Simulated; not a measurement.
# Calculated records

```json
{"subject": "Electron–phonon scattering in AlIr in the L11 ordering", "lattice_ang": [[3.6403, 1.6575, 1.6575], [1.6575, 3.6403, 1.6575], [1.6575, 1.6575, 3.6403]], "atoms": [["Al", 1.0, 0.0, 0.0], ["Ir", 0.5, 0.5, 0.5]], "method": "DFT LDA, scalar-relativistic, plane waves, PAW", "program": "unnamed code", "settings_of_one_run": "cutoff 420 eV, 9×9×9 k-mesh, Methfessel-Paxton occupations, smearing width 0.2 eV, 18×18×18 scattering mesh, 3×3×3 q-mesh", "cost": "9 runs, 13 min in all on 4 threads of Arm Neoverse V2, shared host (the runs of this entry)", "notes": "The structure was built from a prototype and need not be the compound’s stable phase. The resistivity is not converged: the component that moves most changes by 12 % between the two finest meshes at 300 K. No spin–orbit coupling, which matters for Ir. The structure is a hand-built model. In the run quoted no mode is imaginary at the wavevectors of the 3×3×3 mesh; wavevectors off that mesh are interpolated. Only scattering by harmonic phonons counts; impurities, grain boundaries and thermal expansion are left out. The structure was built by hand as an ordered model, and its stability against other phases was not tested.", "results": {"run": "LDA, q 3×3×3, k 9×9×9, scattering 18×18×18", "coupling_constant_lambda": "0.467", "log_mean_phonon_energy_omega_log": "17.1 meV", "states_at_the_fermi_level": "0.506 states/eV/spin/cell", "resistivity_at_300_k_principal_values": "7.19, 13.0, 13.0 μΩ cm", "drude_plasma_energy": "7.46 eV", "resistivity_times_mean_free_path": "7.35 × 10⁻¹⁶ Ω m²", "hall_coefficient_at_300_k": "-2.5 × 10⁻¹¹ m³/C", "change_between_its_two_finest_scattering_meshes": "λ 7 %, resistivity at 300 K 12 %", "time_of_that_run": "7.4 min"}}
```

[Logs are printed without paths, hosts, clocks, repeated set-up lines and the standing remarks that a program may print on its own settings, such as how far it seeks lower states.]

[Hosts, paths, dates, database ids (printed as entryN), source tags and the programs' standing remarks are cut or masked in the printed files.]
